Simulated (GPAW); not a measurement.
# 1 ML Co on Ta(001), 3 substrate layers: which magnetic order is lowest

Aim: find out whether 1 ML Co on Ta(001), 3 substrate layers carries moments, and which collinear order costs least.

Main program and level: GPAW 26.7.0; PBE; plane waves with GPAW's PAW setups, scalar-relativistic.

Most raw output is cut from this account.

## (1) Starting point

The cell holds 4 atoms: 3 Ta and 1 Co. Cell: a = 3.303 Å, b = 3.303 Å, c = 18.618 Å, α = 90.0°, β = 90.0°, γ = 90.0°. pseudomorphic film on the substrate's lattice, hard-sphere layer spacings, unrelaxed, 14 A of vacuum. Vacuum lies along c.

## (2) Start 1: ferro +

The parallel start comes first: it fits the smallest cell, keeps the most symmetry and shows whether parallel moments form.

order1.py reads:

```python
import json
import numpy as np
from ase import Atoms
from ase.parallel import paropen, parprint
from gpaw import GPAW

atoms = Atoms(['Ta', 'Ta', 'Ta', 'Co'],
    cell=[[3.30256, 0.0, 0.0],
         [0.0, 3.30256, 0.0],
         [0.0, 0.0, 18.617558]],
    scaled_positions=[[0.0, 0.0, 0.375989],
         [0.5, 0.5, 0.464684],
         [0.0, 0.0, 0.553379],
         [0.5, 0.5, 0.624011]],
    pbc=True,
    magmoms=[0.0, 0.0, 0.0, 2.0])
atoms.calc = GPAW(mode={'name': 'pw', 'ecut': 500},
    xc='PBE',
    kpts={'size': (10, 10, 1), 'gamma': True},
    occupations={'name': 'fermi-dirac', 'width': 0.05},
    convergence={'density': 1e-05, 'energy': 1e-05},
    maxiter=250,
    symmetry={'tolerance': 1e-4},
    txt='order1.txt')
e = atoms.get_potential_energy(force_consistent=True)
res = {'free_energy': e, 'energy_sigma0': atoms.get_potential_energy(), 'fermi_energy': atoms.calc.get_fermi_level()}
res['moments'] = atoms.get_magnetic_moments().tolist()
res['total'] = atoms.get_magnetic_moment()
parprint('site moments (muB):', np.round(res['moments'], 3))
parprint(f"total moment: {res['total']:.3f} muB")
parprint(f'free energy: {e:.6f} eV')
atoms.calc.write('order1.gpw')
with paropen('results.json', 'w') as f:
    json.dump(res, f)
```

The run is started by

```
OMP_NUM_THREADS=1 mpirun -n 4 gpaw python order1.py > order1.log
```

Elapsed: 72 s, on 4 MPI ranks of Arm Neoverse V2, shared host; peak memory 1 GiB.

Spin moment in the augmentation sphere by atom:

| atom | spin moment in the augmentation sphere (μB) |
| --- | --- |
| Ta1 | -0.036 |
| Ta2 | 0.009 |
| Ta3 | -0.128 |
| Co4 | 0.949 |

Numbers from this step:

| Property | Result |
| --- | --- |
| magnetization | 0.7091 μB |
| final state | ferromagnetic |

After 26 cycles the largest moment stands at 0.949 μB.

## (3) Order 2, typed as antiferro q=(0,1/2,0) +-

Reversing part of the moments tests the sign of the couplings between them.

The cell is doubled to 8 atoms to hold this order. Its mesh is chosen so that both cells sample the same points.

order2.py reads:

```python
import json
import numpy as np
from ase import Atoms
from ase.parallel import paropen, parprint
from gpaw import GPAW

atoms = Atoms(['Ta', 'Ta', 'Ta', 'Ta', 'Ta', 'Ta', 'Co', 'Co'],
    cell=[[3.30256, 0.0, 0.0],
         [0.0, 6.60512, 0.0],
         [0.0, 0.0, 18.617558]],
    scaled_positions=[[0.0, 0.0, 0.375989],
         [0.0, 0.5, 0.375989],
         [0.5, 0.25, 0.464684],
         [0.5, 0.75, 0.464684],
         [0.0, 0.0, 0.553379],
         [0.0, 0.5, 0.553379],
         [0.5, 0.25, 0.624011],
         [0.5, 0.75, 0.624011]],
    pbc=True,
    magmoms=[0.0, 0.0, 0.0, 0.0, 0.0, 0.0, 2.0, -2.0])
atoms.calc = GPAW(mode={'name': 'pw', 'ecut': 500},
    xc='PBE',
    kpts={'size': (10, 5, 1), 'gamma': True},
    occupations={'name': 'fermi-dirac', 'width': 0.05},
    convergence={'density': 1e-05, 'energy': 1e-05},
    maxiter=250,
    symmetry={'tolerance': 1e-4},
    txt='order2.txt')
e = atoms.get_potential_energy(force_consistent=True)
res = {'free_energy': e, 'energy_sigma0': atoms.get_potential_energy(), 'fermi_energy': atoms.calc.get_fermi_level()}
res['moments'] = atoms.get_magnetic_moments().tolist()
res['total'] = atoms.get_magnetic_moment()
parprint('site moments (muB):', np.round(res['moments'], 3))
parprint(f"total moment: {res['total']:.3f} muB")
parprint(f'free energy: {e:.6f} eV')
atoms.calc.write('order2.gpw')
with paropen('results.json', 'w') as f:
    json.dump(res, f)
```

The run is started by

```
OMP_NUM_THREADS=1 mpirun -n 4 gpaw python order2.py > order2.log
```

It took 5.7 min on 4 MPI ranks; peak memory 1.8 GiB; 23 min of CPU time.

Spin moment in the augmentation sphere by atom:

| atom | spin moment in the augmentation sphere (μB) |
| --- | --- |
| Ta1 | 0.000 |
| Ta2 | 0.000 |
| Ta3 | 0.021 |
| Ta4 | -0.021 |
| Ta5 | 0.000 |
| Ta6 | 0.000 |
| Co7 | 0.872 |
| Co8 | -0.872 |

Read from the output:

```yaml
magnetization: 0 μB
final_state: antiferromagnetic
```

It lies 0.654 meV a seeded atom over the first start, and its largest moment is 0.872 μB against 0.949 μB.

## (4) Run 3 (antiferro q=(1/2,1/2,0) +-)

This order needs a doubled cell of 8 atoms. Its mesh is chosen so that both cells sample the same points.

order3.py reads:

```python
import json
import numpy as np
from ase import Atoms
from ase.parallel import paropen, parprint
from gpaw import GPAW

atoms = Atoms(['Ta', 'Ta', 'Ta', 'Ta', 'Ta', 'Ta', 'Co', 'Co'],
    cell=[[6.60512, 0.0, 0.0],
         [3.30256, 3.30256, 0.0],
         [0.0, 0.0, 18.617558]],
    scaled_positions=[[0.0, 0.0, 0.375989],
         [0.5, 0.0, 0.375989],
         [0.0, 0.5, 0.464684],
         [0.5, 0.5, 0.464684],
         [0.0, 0.0, 0.553379],
         [0.5, 0.0, 0.553379],
         [0.0, 0.5, 0.624011],
         [0.5, 0.5, 0.624011]],
    pbc=True,
    magmoms=[0.0, 0.0, 0.0, 0.0, 0.0, 0.0, 2.0, -2.0])
atoms.calc = GPAW(mode={'name': 'pw', 'ecut': 500},
    xc='PBE',
    kpts={'size': (5, 10, 1), 'gamma': True},
    occupations={'name': 'fermi-dirac', 'width': 0.05},
    convergence={'density': 1e-05, 'energy': 1e-05},
    maxiter=250,
    symmetry={'tolerance': 1e-4},
    txt='order3.txt')
e = atoms.get_potential_energy(force_consistent=True)
res = {'free_energy': e, 'energy_sigma0': atoms.get_potential_energy(), 'fermi_energy': atoms.calc.get_fermi_level()}
res['moments'] = atoms.get_magnetic_moments().tolist()
res['total'] = atoms.get_magnetic_moment()
parprint('site moments (muB):', np.round(res['moments'], 3))
parprint(f"total moment: {res['total']:.3f} muB")
parprint(f'free energy: {e:.6f} eV')
atoms.calc.write('order3.gpw')
with paropen('results.json', 'w') as f:
    json.dump(res, f)
```

The run is started by

```
OMP_NUM_THREADS=1 mpirun -n 4 gpaw python order3.py > order3.log
```

Elapsed: 8.2 min, on 4 MPI ranks; peak memory 2.2 GiB.

Spin moment in the augmentation sphere by atom:

| atom | spin moment in the augmentation sphere (μB) |
| --- | --- |
| Ta1 | 0.00 |
| Ta2 | 0.00 |
| Ta3 | 0.02 |
| Ta4 | -0.02 |
| Ta5 | 0.00 |
| Ta6 | 0.00 |
| Co7 | 1.13 |
| Co8 | -1.13 |

This step gave:

* magnetization: 0 μB
* final state: antiferromagnetic

It lies 16.6 meV a seeded atom under the first start, and its largest moment is 1.13 μB against 0.949 μB.

## (5) Run 4 (no spin polarisation)

This run holds no moments, which gives a state to set the others against.

nospin.py reads:

```python
import json
import numpy as np
from ase import Atoms
from ase.parallel import paropen, parprint
from gpaw import GPAW

atoms = Atoms(['Ta', 'Ta', 'Ta', 'Co'],
    cell=[[3.30256, 0.0, 0.0],
         [0.0, 3.30256, 0.0],
         [0.0, 0.0, 18.617558]],
    scaled_positions=[[0.0, 0.0, 0.375989],
         [0.5, 0.5, 0.464684],
         [0.0, 0.0, 0.553379],
         [0.5, 0.5, 0.624011]],
    pbc=True)
atoms.calc = GPAW(mode={'name': 'pw', 'ecut': 500},
    xc='PBE',
    kpts={'size': (10, 10, 1), 'gamma': True},
    occupations={'name': 'fermi-dirac', 'width': 0.05},
    convergence={'density': 1e-05, 'energy': 1e-05},
    maxiter=250,
    symmetry={'tolerance': 1e-4},
    txt='nospin.txt')
e = atoms.get_potential_energy(force_consistent=True)
res = {'free_energy': e, 'energy_sigma0': atoms.get_potential_energy(), 'fermi_energy': atoms.calc.get_fermi_level()}
parprint(f'free energy: {e:.6f} eV')
atoms.calc.write('nospin.gpw')
with paropen('results.json', 'w') as f:
    json.dump(res, f)
```

The run is started by

```
OMP_NUM_THREADS=1 mpirun -n 4 gpaw python nospin.py > nospin.log
```

Run time: 29 s. Hardware: 4 MPI ranks; peak memory 0.9 GiB; 1.9 min of CPU time.

This step gave:

```
final state : non-magnetic (no spin polarisation)
```

It lies 12.0 meV a seeded atom over the first start.

## (6) The states side by side

These are free energies at a smearing of 0.05 eV, so its entropy term is in the differences. They are divided by the number of seeded atoms, so that cells of unlike size compare. Wavevectors q in the names are fractions of the reciprocal vectors of the first run's cell.

Orders:

| start | final state | typed order kept | energy over the lowest (meV a seeded atom) | largest site moment (μB) | net moment (μB a primitive cell) | mesh matched | CPU time (s) |
| --- | --- | --- | --- | --- | --- | --- | --- |
| ferro + | ferromagnetic | yes | 16.64 | 0.9495 | 0.7091 | yes | 289.5 |
| antiferro q=(0,1/2,0) +- | antiferromagnetic | yes | 17.29 | 0.8723 | 0 | yes | 1362 |
| antiferro q=(1/2,1/2,0) +- | antiferromagnetic | yes | 0 | 1.134 | 0 | yes | 1978 |
| no spin polarisation | non-magnetic | - | 28.67 | 0 | 0 | yes | 115.4 |

## (7) Results

```json
{"lowest state found": "antiferromagnetic (typed antiferro q=(1/2,1/2,0) +-)", "largest site moment": "1.13 μB", "next state": "ferromagnetic, 16.6 meV a seeded atom higher", "energy gained by spin polarisation": "28.7 meV a seeded atom"}
```

In words: The lowest state found is antiferromagnetic, reached from the start antiferro q=(1/2,1/2,0) +-, with moments up to 1.13 μB. The next state costs 17 meV a seeded atom. Spin polarisation gains little. Only 4 starts are shown; other collinear patterns, canted and longer-period orders are not.

[Logs and program files are shortened in this print: banners, set-up blocks, solver, clock and traceback lines can be left out without a mark of their own.]

[Logs are printed without paths, hosts, clocks, repeated set-up lines and the standing remarks that a program may print on its own settings, such as how far it seeks lower states.]

[Hosts, paths, dates, database ids (printed as entryN), source tags and the programs' standing remarks are cut or masked in the printed files.]

[Where a cell is said to come from a database of computed structures, the database is the Materials Project.]
